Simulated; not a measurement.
# SrHfO3 (model cell, started as cubic perovskite with Hf in the octahedra): following an unstable mode, part 2 of 2

Wanted: the energy along a soft mode of SrHfO3 (model cell, started as cubic perovskite with Hf in the octahedra) and the structure at the end.

DFT LDA, scalar-relativistic, plane waves, PAW; PAW set soft_1.

So far, highest frequency on the path or at a solved wavevector (cm⁻¹): step 2 (response at finite wavevector) 893. Also lowest frequency on the path (cm⁻¹): step 2 -187.

The structure was built from a prototype and need not be the compound's stable phase.

## (4) The mode frozen in, largest atomic shift 0.45 Å

The atoms are moved along the unstable eigenvector, the largest shift by 0.45 Å, with the cell fixed.

File input.yaml:

```yaml
crystal:
  lattice:
    - [0.0, -4.0685590772, -4.0685590772]
    - [0.0, -4.0685590772, 4.0685590772]
    - [-8.1371181544, -4.0685590772, 0.0]
  atoms:
    - { symbol: Sr, position: [0.75, 0.75, 0.5] }
    - { symbol: Sr, position: [0.25, 0.25, 0.5] }
    - { symbol: Sr, position: [0.5, 0.5, 0.0] }
    - { symbol: Sr, position: [0.0, 0.0, 0.0] }
    - { symbol: Hf, position: [0.375, 0.875, 0.25] }
    - { symbol: Hf, position: [0.875, 0.375, 0.25] }
    - { symbol: Hf, position: [0.125, 0.625, 0.75] }
    - { symbol: Hf, position: [0.625, 0.125, 0.75] }
    - { symbol: O, position: [0.6803021342, 0.6803021342, 0.25] }
    - { symbol: O, position: [0.0696978658, 0.0696978658, 0.25] }
    - { symbol: O, position: [0.3196978658, 0.3196978658, 0.75] }
    - { symbol: O, position: [0.9303021342, 0.9303021342, 0.75] }
    - { symbol: O, position: [0.5696978658, 0.1803021342, 0.25] }
    - { symbol: O, position: [0.1803021342, 0.5696978658, 0.25] }
    - { symbol: O, position: [0.4303021342, 0.8196978658, 0.75] }
    - { symbol: O, position: [0.8196978658, 0.4303021342, 0.75] }
    - { symbol: O, position: [0.25, 0.75, 0.5] }
    - { symbol: O, position: [0.75, 0.25, 0.5] }
    - { symbol: O, position: [0.0, 0.5, 0.0] }
    - { symbol: O, position: [0.5, 0.0, 0.0] }
kpoints:
  mp_grid: { grid: [4, 4, 4] }
hamiltonian:
  xc: lda
  pseudopotentials: { kind: paw, paw: { folder: soft_1 }, xc_functional: pbe }
scf:
  occupations: { method: gaussian, width: 0.02 }
output:
  forces: true
  stress: true
  eigenvalues: true
```

Command:

```console
$ dft run input.yaml --threads 8 --pin off --max-ram 16384MiB --backend cpu --events-out ev --progress --plain --runs-dir out
```

Numbers of over 12 decimals in the logs are rounded to 6 here.

Log:

```text
[...]
Crystal: 20 atoms, lattice volume = 269.390 Å³
Basis set: ecut = 420 eV, 5299 PW (Γ)
Bands: 130, of which v1, the nominal top of the filled ones, is band 108 counted from 1 (107 counted from 0)
Symmetry: 16 space group operations
[...]
k-points: 13 of 64
[...]
k-point 0: bands = [... 104 lower, 10.0476, 10.1707, 10.1826, 10.1826, 14.0794, 14.0794, 14.4914, 14.9295, ... 13 higher]
  k-point 1: bands = [... 104 lower, 10.0890, 10.0890, 10.1556, 10.1556, 14.4379, 14.4379, 14.5438, 14.8505, ... 13 higher]
  k-point 2: bands = [... 104 lower, 10.1216, 10.1216, 10.2429, 10.2429, 14.6719, 14.6970, 15.1196, 15.1196, ... 13 higher]
  k-point 12: bands = [... 104 lower, 9.8166, 9.8166, 10.0799, 10.0799, 14.9469, 14.9469, 16.1814, 16.1814, ... 13 higher]
[key lines of the parts left out:]
SCF converged after 11 iterations
Free energy (F): -82389.350136 eV
Fermi energy:    12.161130 eV
P = ⅓ Tr σ = -3.6209 GPa (-36.209 kbar)
```

Wall time 4.3 s (8 threads of Arm Neoverse V2, shared host); peak memory 1.6 GiB.

Numbers from this step:

| Quantity | Value |
| --- | --- |
| pressure | -3.621 GPa |
| gap on the k-mesh | 3.836 eV |
| energy from the undistorted cell | -32.89 meV/atom |

The energy, extrapolated to zero smearing, is -32.89 meV/atom against the undistorted cell.

The run ends at a pressure of -3.62 GPa, with forces up to 0.083 eV/Å.

## (5) Energy along the mode, all amplitudes (two of the runs are shown above)

An imaginary frequency means negative curvature, so the energy should fall and then rise again as anharmonic terms take over.

This step gave:

* depth at the lowest point sampled: 32.89 meV/atom
* largest atomic shift at that point: 0.45 Å

The energy from the parent by largest atomic shift:

| largest atomic shift (Å) | energy from the parent (meV/atom) |
| --- | --- |
| 0.000 | 0 |
| 0.040 | -0.611 |
| 0.080 | -2.40 |
| 0.140 | -7.05 |
| 0.220 | -15.8 |
| 0.320 | -27.2 |
| 0.450 | -32.9 |
| 0.600 | -6.37 |

Displacement at unit largest shift by atom:

| atom | x (Å) | y (Å) | z (Å) | size |
| --- | --- | --- | --- | --- |
| Sr1 | 0.00 | 0.00 | 0.00 | 0.00 |
| Sr2 | 0.00 | 0.00 | 0.00 | 0.00 |
| Sr3 | 0.00 | 0.00 | 0.00 | 0.00 |
| Sr4 | 0.00 | 0.00 | 0.00 | 0.00 |
| Hf5 | 0.00 | 0.00 | 0.00 | 0.00 |
| Hf6 | 0.00 | 0.00 | 0.00 | 0.00 |
| Hf7 | 0.00 | 0.00 | 0.00 | 0.00 |
| Hf8 | 0.00 | 0.00 | 0.00 | 0.00 |
| O9 | 0.00 | -1.00 | 0.00 | 1.00 |
| O10 | 0.00 | 1.00 | 0.00 | 1.00 |
| O11 | 0.00 | 1.00 | 0.00 | 1.00 |
| O12 | 0.00 | -1.00 | 0.00 | 1.00 |
| O13 | 0.00 | 0.00 | 1.00 | 1.00 |
| O14 | 0.00 | 0.00 | -1.00 | 1.00 |
| O15 | 0.00 | 0.00 | -1.00 | 1.00 |
| O16 | 0.00 | 0.00 | 1.00 | 1.00 |
| O17 | 0.00 | 0.00 | 0.00 | 0.00 |
| O18 | 0.00 | 0.00 | 0.00 | 0.00 |
| O19 | 0.00 | 0.00 | 0.00 | 0.00 |
| O20 | 0.00 | 0.00 | 0.00 | 0.00 |

The lowest of the steps tried is at 0.45 Å, 32.9 meV/atom below the parent; the bottom of the well need not coincide with a step.

## (6) Relaxing from the distorted cell

Starting from the lowest point found, all atoms and the cell are let go, so that strain and other modes of the same symmetry can join in.

input.yaml, as its differences from that of step 4:

```diff
@@ -32,3 +32,3 @@
 scf:
-  occupations: { method: gaussian, width: 0.02 }
+  occupations: { method: fixed }
 output:
@@ -37 +37,6 @@
   eigenvalues: true
+relax:
+  adjacent_minimum: "off"
+  f_tol: 0.002
+  max_steps: 120
+  cell: { stress_tol: 0.03 }
```

Log:

```text
[...]
Crystal: 20 atoms, lattice volume = 269.390 Å³
Basis set: ecut = 420 eV, 5299 PW (Γ)
Bands: 130, of which v1, the nominal top of the filled ones, is band 108 counted from 1 (107 counted from 0)
Symmetry: 16 space group operations
[...]
k-points: 13 of 64
[...]
SCF iter   1: F=—  HF=-82394.697523 eV  |F-HF|=—  |Δ(HF+E_count)|=         —  Δρ=9.17e-2  dr2=1.86e1  ethr=3.10e-3  ⟨swp⟩=5.1  Hψ=5627  notcnv=0  defer=235
[...]
SCF iter  11: F=-82389.350136 eV  HF=-82389.350136 eV  |F-HF|=1.39e-8  |Δ(HF+E_count)|=   3.61e-9  Δρ=2.52e-6  dr2=1.53e-8  ethr=4.63e-11  ⟨swp⟩=17.4  Hψ=11034  notcnv=0
SCF 1 converged in 11 iterations: F = -82389.350136 eV  dr2 = 1.53e-8
[...]
relax step   1: F+E_penalty+E_count = -82389.35013614 eV  Δ(F+E_penalty+E_count) = +0.000e0 eV  max|allowed force component| = 8.072e-2 eV/Å  Δτ_max = 0.0000 Å  P = -3.621 GPa  Ω = 269.390 Å³  (11 SCF iters, dr2 threshold 1.00e-7 eV, accepted)
Crystal: 20 atoms, lattice volume = 260.233 Å³
Basis set: ecut = 420 eV, 5123 PW (Γ)
[...]
iter 1 solved again at ethr=2.27e-5 eV; its pass at ethr=3.10e-3 eV (dr2=4.90e-2 eV) is discarded
[...]
SCF iter   7: F=-82389.519514 eV  HF=-82389.519514 eV  |F-HF|=6.63e-7  |Δ(HF+E_count)|=   2.39e-7  Δρ=1.59e-5  dr2=5.45e-7  ethr=7.54e-10  ⟨swp⟩=6.2  Hψ=7420  notcnv=0
SCF 2 converged in 7 iterations: F = -82389.519514 eV  dr2 = 5.45e-7
[...]
relax step   2: F+E_penalty+E_count = -82389.51951380 eV  Δ(F+E_penalty+E_count) = -1.694e-1 eV  max|allowed force component| = 4.785e-2 eV/Å  Δτ_max = 0.0280 Å  P = +2.050 GPa  Ω = 260.233 Å³  energy of the carried Pulay correction = +2.857e-2 eV  (7 SCF iters, dr2 threshold 2.00e-6 eV, accepted)
Crystal: 20 atoms, lattice volume = 262.847 Å³
Basis set: ecut = 420 eV, 5147 PW (Γ)
[...]
SCF iter   6: F=-82389.530679 eV  HF=-82389.530679 eV  |F-HF|=1.35e-7  |Δ(HF+E_count)|=   2.02e-6  Δρ=1.02e-5  dr2=2.18e-7  ethr=9.26e-10  ⟨swp⟩=4.7  Hψ=7890  notcnv=0
SCF 3 converged in 6 iterations: F = -82389.530679 eV  dr2 = 2.18e-7
relax step   3: F+E_penalty+E_count = -82389.53067934 eV  Δ(F+E_penalty+E_count) = -1.117e-2 eV  max|allowed force component| = 6.448e-3 eV/Å  Δτ_max = 0.0017 Å  P = +0.069 GPa  Ω = 262.847 Å³  energy of the carried Pulay correction = +2.031e-2 eV  (6 SCF iters, dr2 threshold 2.00e-6 eV, accepted)
[...]
relax step   4: F+E_penalty+E_count = -82389.53075177 eV  Δ(F+E_penalty+E_count) = -7.243e-5 eV  max|allowed force component| = 2.071e-3 eV/Å  Δτ_max = 0.0003 Å  P = -0.003 GPa  Ω = 262.920 Å³  energy of the carried Pulay correction = +2.008e-2 eV  (4 SCF iters, dr2 threshold 2.93e-7 eV, accepted)
[...]
relax step   5: F+E_penalty+E_count = -82389.53075083 eV  Δ(F+E_penalty+E_count) = +9.396e-7 eV  max|allowed force component| = 5.659e-4 eV/Å  Δτ_max = 0.0003 Å  P = -0.002 GPa  Ω = 262.921 Å³  energy of the carried Pulay correction = +2.008e-2 eV  (6 SCF iters, dr2 threshold 2.68e-10 eV, accepted)
[...]
relax step   6: F+E_penalty+E_count = -82389.51517826 eV  Δ(F+E_penalty+E_count) = +1.557e-2 eV  max|allowed force component| = 9.146e-4 eV/Å  Δτ_max = 0.0000 Å  P = -0.112 GPa  Ω = 262.921 Å³  stress off target by 1.65e-1 GPa  SCF on the basis re-selected at this cell (its energy is not comparable with the rows above)  (7 SCF iters)
[...]
relax step   7: F+E_penalty+E_count = -82389.51585340 eV  Δ(F+E_penalty+E_count) = -6.751e-4 eV  max|allowed force component| = 3.879e-4 eV/Å  Δτ_max = 0.0010 Å  P = -0.004 GPa  Ω = 262.740 Å³  energy of the carried Pulay correction = +5.528e-4 eV  (5 SCF iters, dr2 threshold 6.84e-8 eV, accepted)
[...]
SCF iter   1: F=—  HF=-82389.515253 eV  |F-HF|=—  |Δ(HF+E_count)|=         —  Δρ=9.45e-6  dr2=9.97e-8  ethr=4.04e-7  ⟨swp⟩=4.0  Hψ=10799  notcnv=0  defer=259
eigensolver tolerance schedule: the retry pair's looser diagonalisation over-reported the residual by 8744.87 of it (diagonalisation noise at an unbounded share of the residual, at the tolerance the schedule requests for it); recorded, not acted on — ethr = c·dr2/N_el stays at c = 1.0e-1
[...]
SCF iter   2: F=—  HF=-82389.515349 eV  |F-HF|=—  |Δ(HF+E_count)|=   9.64e-5  Δρ=4.12e-6  dr2=2.73e-8  ethr=4.62e-11  ⟨swp⟩=4.0  Hψ=4964  notcnv=0  defer=257
[...]
SCF iter   5: F=-82389.515349 eV  HF=-82389.515349 eV  |F-HF|=8.73e-11  |Δ(HF+E_count)|=  1.16e-10  Δρ=1.83e-7  dr2=5.98e-11  ethr=1.00e-12  ⟨swp⟩=16.2  Hψ=12731  notcnv=0
SCF 8 converged in 5 iterations: F = -82389.515349 eV  dr2 = 5.98e-11
relax step   8: F+E_penalty+E_count = -82389.51534885 eV  Δ(F+E_penalty+E_count) = +5.045e-4 eV  max|allowed force component| = 3.573e-4 eV/Å  Δτ_max = 0.0000 Å  P = -0.006 GPa  Ω = 262.740 Å³  stress off target by 8.08e-3 GPa  SCF on the basis re-selected at this cell (its energy is not comparable with the rows above)  (5 SCF iters)
[...]
SCF converged after 5 iterations
Free energy (F): -82389.515349 eV
[...]
Internal energy: -82389.515349 eV  (E = F + TS)
E sigma→0 (E₀):  -82389.515349 eV
Fermi energy:    10.606234 eV
[...]
--- Forces (eV/Å), atoms counted from 1 ---
  atom   1  Sr    -0.00000000     0.00000000    -0.00000000
  atom   2  Sr     0.00000000    -0.00000000     0.00000000
  atom   3  Sr     0.00000000    -0.00000000    -0.00000000
  atom   4  Sr     0.00000000     0.00000000    -0.00000000
  atom   5  Hf    -0.00019676     0.00000000     0.00000000
  atom   6  Hf    -0.00019676    -0.00000000     0.00000000
  atom   7  Hf     0.00019676     0.00000000     0.00000000
  atom   8  Hf     0.00019676    -0.00000000     0.00000000
  atom   9  O      0.00024128    -0.00035733    -0.00000000
  atom  10  O      0.00024128     0.00035733     0.00000000
  atom  11  O     -0.00024128     0.00035733     0.00000000
  atom  12  O     -0.00024128    -0.00035733    -0.00000000
  atom  13  O      0.00024128     0.00000000     0.00035733
  atom  14  O      0.00024128    -0.00000000    -0.00035733
  atom  15  O     -0.00024128    -0.00000000    -0.00035733
  atom  16  O     -0.00024128     0.00000000     0.00035733
  atom  17  O      0.00000000    -0.00000000     0.00000000
  atom  18  O     -0.00000000     0.00000000     0.00000000
  atom  19  O      0.00000000     0.00000000    -0.00000000
  atom  20  O      0.00000000     0.00000000    -0.00000000
  max |Σ_I F_I| component: 3.36e-18 eV/Å
--- Stress (GPa, compression-positive) ---
       -0.001726       0.000000       0.000000
        0.000000      -0.008081      -0.000000
        0.000000      -0.000000      -0.008081
  P = ⅓ Tr σ = -0.0060 GPa (-0.060 kbar)
--- Band table (eV; the first three rows and the last of 13) ---
  k-point 0: bands = [... 104 lower, 10.4906, 10.5018, 10.6062, 10.6062, 14.4238, 14.4238, 15.0459, 15.4507, ... 18 higher]
  k-point 1: bands = [... 104 lower, 10.4999, 10.4999, 10.5819, 10.5819, 14.7675, 14.7675, 15.0947, 15.3784, ... 18 higher]
  k-point 2: bands = [... 104 lower, 10.5550, 10.5550, 10.5647, 10.5647, 15.2149, 15.2357, 15.4175, 15.4175, ... 18 higher]
  k-point 12: bands = [... 104 lower, 10.2435, 10.2435, 10.3765, 10.3765, 15.3365, 15.3365, 16.7176, 16.7176, ... 18 higher]
--- Relaxed structure (6 steps of the walk, 6 accepted, 2 SCFs on fresh bases) ---
  F+E_penalty+E_count = -82389.51534885 eV   max|allowed force component| = 3.573e-4 eV/Å   (the final SCF, on the basis selected at the relaxed cell)
  cell:  # Å, volume = 262.7402 Å³
    - [0, -3.999342, -3.999342]
    - [0, -3.999342, 3.999342]
    - [-8.213336, -3.999342, 0]
  atoms:
    - { symbol: Sr, position: [0.75, 0.75, 0.5] }
    - { symbol: Sr, position: [0.25, 0.25, 0.5] }
    - { symbol: Sr, position: [0.5, 0.5, 0] }
    - { symbol: Sr, position: [1.7369284173712998e-19, 0, 0] }
    - { symbol: Hf, position: [0.374814, 0.874814, 0.250371] }
    - { symbol: Hf, position: [0.874814, 0.374814, 0.250371] }
    - { symbol: Hf, position: [0.125186, 0.625186, 0.749629] }
    - { symbol: Hf, position: [0.625186, 0.125186, 0.749629] }
    - { symbol: O, position: [0.683335, 0.683335, 0.250548] }
    - { symbol: O, position: [0.066117, 0.066117, 0.250548] }
    - { symbol: O, position: [0.316665, 0.316665, 0.749452] }
    - { symbol: O, position: [0.933883, 0.933883, 0.749452] }
    - { symbol: O, position: [0.566117, 0.183335, 0.250548] }
    - { symbol: O, position: [0.183335, 0.566117, 0.250548] }
    - { symbol: O, position: [0.433883, 0.816665, 0.749452] }
    - { symbol: O, position: [0.816665, 0.433883, 0.749452] }
    - { symbol: O, position: [0.25, 0.75, 0.5] }
    - { symbol: O, position: [0.75, 0.25, 0.5] }
    - { symbol: O, position: [0.0, 0.5, 0] }
    - { symbol: O, position: [0.5, 0.0, 0] }
```

Run time: 35 s. Hardware: 8 threads; peak memory 1.7 GiB.

Step by step:

| step | energy less that of the first step (eV) | largest force component (eV/Å) | pressure (GPa) | volume (Å³) |
| --- | --- | --- | --- | --- |
| 1 | 0.0000 | 0.0807 | -3.62 | 269.39 |
| 2 | -0.1694 | 0.0478 | 2.05 | 260.23 |
| 3 | -0.1805 | 0.0064 | 0.07 | 262.85 |
| 4 | -0.1806 | 0.0021 | 0.00 | 262.92 |
| 5 | -0.1806 | 0.0006 | 0.00 | 262.92 |
| 6* | -0.1650 | 0.0009 | -0.11 | 262.92 |
| 7 | -0.1657 | 0.0004 | 0.00 | 262.74 |
| 8* | -0.1652 | 0.0004 | -0.01 | 262.74 |

Relaxation steps marked * repeat the geometry before them on a plane-wave basis chosen anew for their cell, so energy and pressure can jump there.

The run keeps the 16 symmetry operations that it works with, so distortions that break them were not tested.

| conventional cell, symmetrised | before | after | change |
| --- | --- | --- | --- |
| a (Å) | 5.754 | 5.656 | -1.7 % |
| b (Å) | 5.754 | 5.656 | -1.7 % |
| c (Å) | 16.274 | 16.427 | +0.9 % |
| volume (Å³/atom) | 13.47 | 13.14 | -2.5 % |

The atoms that moved most (Å, as changes of fractional coordinates times the final cell):

| atom | dx | dy | dz | length |
| --- | --- | --- | --- | --- |
| O16 | 0.005 | 0.000 | 0.026 | 0.027 |
| O15 | 0.005 | 0.000 | -0.026 | 0.027 |
| O10 | -0.005 | 0.026 | 0.000 | 0.027 |
| O13 | -0.005 | 0.000 | 0.026 | 0.027 |
| O14 | -0.005 | 0.000 | -0.026 | 0.027 |
| O9 | -0.005 | -0.026 | 0.000 | 0.027 |
| O11 | 0.005 | 0.026 | 0.000 | 0.027 |
| O12 | 0.005 | -0.026 | 0.000 | 0.027 |

Final coordinates:

```cif
data_structure
_symmetry_space_group_name_H-M 'P 1'
_symmetry_Int_Tables_number 1
_cell_length_a 5.6559
_cell_length_b 5.6559
_cell_length_c 9.1353
_cell_angle_alpha 71.967
_cell_angle_beta 71.967
_cell_angle_gamma 90.000
_cell_volume 262.74
loop_
_atom_site_label
_atom_site_type_symbol
_atom_site_fract_x
_atom_site_fract_y
_atom_site_fract_z
_atom_site_occupancy
Sr1 Sr 0.75000 0.75000 0.50000 1
Sr2 Sr 0.25000 0.25000 0.50000 1
Sr3 Sr 0.50000 0.50000 0.00000 1
Sr4 Sr 0.00000 0.00000 0.00000 1
Hf5 Hf 0.37481 0.87481 0.25037 1
Hf6 Hf 0.87481 0.37481 0.25037 1
Hf7 Hf 0.12519 0.62519 0.74963 1
Hf8 Hf 0.62519 0.12519 0.74963 1
O9 O 0.68333 0.68333 0.25055 1
O10 O 0.06612 0.06612 0.25055 1
O11 O 0.31667 0.31667 0.74945 1
O12 O 0.93388 0.93388 0.74945 1
O13 O 0.56612 0.18333 0.25055 1
O14 O 0.18333 0.56612 0.25055 1
O15 O 0.43388 0.81667 0.74945 1
O16 O 0.81667 0.43388 0.74945 1
O17 O 0.25000 0.75000 0.50000 1
O18 O 0.75000 0.25000 0.50000 1
O19 O 0.00000 0.50000 0.00000 1
O20 O 0.50000 0.00000 0.00000 1
```

This step gave:

```
pressure          : -0.005963 GPa
gap on the k-mesh : 3.818 eV
volume per atom   : 13.14 Å³
```

The distorted start has space group I4/mcm; the relaxation ends in I4/mcm.

## (7) The new phase in its own primitive cell

The relaxed structure is symmetrised, reduced to its primitive cell and relaxed tightly, as its phonons need.

File input.yaml:

```yaml
crystal:
  lattice:
    - [-2.8279614956, 2.8279614956, 8.2133356502]
    - [2.8279614956, -2.8279614956, 8.2133356502]
    - [2.8279614956, 2.8279614956, -8.2133356502]
  atoms:
    - { symbol: Sr, position: [0.75, 0.25, 0.5] }
    - { symbol: Sr, position: [0.25, 0.75, 0.5] }
    - { symbol: Sr, position: [0.0, 0.5, 0.5] }
    - { symbol: Sr, position: [0.5, 0.0, 0.5] }
    - { symbol: Hf, position: [0.625185714, 0.625185714, 0.0] }
    - { symbol: Hf, position: [0.125185714, 0.125185714, 0.0] }
    - { symbol: Hf, position: [0.874814286, 0.874814286, 0.0] }
    - { symbol: Hf, position: [0.374814286, 0.374814286, 0.0] }
    - { symbol: O, position: [0.4338828404, 0.9338828404, 0.11721744] }
    - { symbol: O, position: [0.8166654004, 0.3166654004, 0.88278256] }
    - { symbol: O, position: [0.5661171596, 0.0661171596, 0.88278256] }
    - { symbol: O, position: [0.1833345996, 0.6833345996, 0.11721744] }
    - { symbol: O, position: [0.9338828404, 0.8166654004, 0.5] }
    - { symbol: O, position: [0.3166654004, 0.4338828404, 0.5] }
    - { symbol: O, position: [0.0661171596, 0.1833345996, 0.5] }
    - { symbol: O, position: [0.6833345996, 0.5661171596, 0.5] }
    - { symbol: O, position: [0.75, 0.75, 0.0] }
    - { symbol: O, position: [0.25, 0.25, 0.0] }
    - { symbol: O, position: [0.0, 0.0, 0.0] }
    - { symbol: O, position: [0.5, 0.5, 0.0] }
kpoints:
  mp_grid: { grid: [6, 6, 6] }
hamiltonian:
  xc: lda
  pseudopotentials: { kind: paw, paw: { folder: soft_1 }, xc_functional: pbe }
scf:
  occupations: { method: fixed }
output:
  forces: true
  stress: true
  eigenvalues: true
relax:
  adjacent_minimum: "off"
  f_tol: 0.001
  max_steps: 60
  cell: { stress_tol: 0.01 }
```

Log:

```text
[...]
- { symbol: O, position: [0.183355, 0.683355, 0.117253] }
    - { symbol: O, position: [0.933898, 0.816645, 0.500000] }
    - { symbol: O, position: [0.316645, 0.433898, 0.5] }
    - { symbol: O, position: [0.066102, 0.183355, 0.5] }
    - { symbol: O, position: [0.683355, 0.566102, 0.5] }
    - { symbol: O, position: [0.750000, 0.750000, 0] }
    - { symbol: O, position: [0.25, 0.25, 0] }
    - { symbol: O, position: [0, 0, 0] }
    - { symbol: O, position: [0.5, 0.5, 0] }
[key lines of the parts left out:]
SCF converged after 8 iterations
Free energy (F): -82389.516082 eV
Fermi energy:    10.607380 eV
P = ⅓ Tr σ = 0.0041 GPa (0.041 kbar)
```

The job ended after 30 s (8 threads; peak memory 1.9 GiB; 3.9 min of CPU time).

Little changed from the start: no atom moved by 0.005 Å and no cell edge by 0.1 %.

This step gave:

```yaml
pressure: 0.004053 GPa
direct_gap_on_mesh: 3.818 eV
```

The largest force component left is 0.33 meV/Å and the pressure is 0.004 GPa, within the tolerances set. The cell now holds 13.14 Å³/atom.

## (8) The phases reached

The phases reached along the modes that were followed are set side by side.

Energies are those of the first relaxation, on the mesh of the frozen mode; space group, volume and gap are those of the last relaxation. Phases, by row:

| mode frozen in | space group | energy from parent (meV/atom) | volume (Å³/atom) | gap on mesh (eV) | lowest zone-centre optical mode (cm⁻¹) | largest shift (Å) |
| --- | --- | --- | --- | --- | --- | --- |
| parent | Pm-3m | 0 | 13.47 | 3.701 | – | – |
| q = (-0.5, -0.5, -0.5), 187i cm⁻¹ | I4/mcm | -45.61 | 13.12 | 4.057 | -79.7 | 0.477 |
| q = (-0.5, -0.5, -0.5), 187i cm⁻¹ | R-3c | -46.96 | 13.16 | 4.015 | -50.7 | 0.391 |
| q = (-0.5, -0.5, -0.5), 187i cm⁻¹ | Imma | -49.89 | 13.13 | 3.955 | 74.2 | 0.476 |
| q = (0.25, -0.5, -0.5), 181i cm⁻¹ | I4/mcm | -41.15 | 13.14 | 3.818 | – | 0.469 |

## (9) What came out

| Property | Result |
| --- | --- |
| unstable mode of the parent | q = (0.25, -0.5, -0.5), 180i cm⁻¹ |
| depth at the lowest point sampled | 32.9 meV/atom |
| largest atomic shift at that point | 0.45 Å |
| space group reached (within 0.01 Å) | I4/mcm |
| energy gained over the parent (first relaxation, on the mesh of the frozen mode) | 41.2 meV/atom |
| volume per atom, phase reached | 13.1 Å³ |
| gap on the k-mesh, phase reached | 3.82 eV |

Along this mode the structure falls into I4/mcm, 41.2 meV/atom below the parent. At the parent's cell the well is 32.89 meV/atom deep on the steps tried, with its lowest point at a shift of 0.45 Å. Relaxing atoms and cell changes the gain by +8.26 meV/atom against the lowest step (energies at zero smearing). The modes of the phase reached were not computed on this path. Of the 4 patterns followed to their end from this parent, this one ends 8.74 meV/atom above the lowest, Imma. Each path keeps the symmetry of its pattern, so a lower phase may lie along a pattern not tried. Spin-orbit coupling is left out, which can matter for the heavy elements here. The PAW files were made for PBE and serve the other functionals too. The starting cell was built on a prototype and not taken from a measurement, so the phase need not exist.

[Logs are printed without paths, hosts, clocks, repeated set-up lines and the standing remarks that a program may print on its own settings, such as how far it seeks lower states.]

[Hosts, paths, dates, database ids (printed as entryN), source tags and the programs' standing remarks are cut or masked in the printed files.]
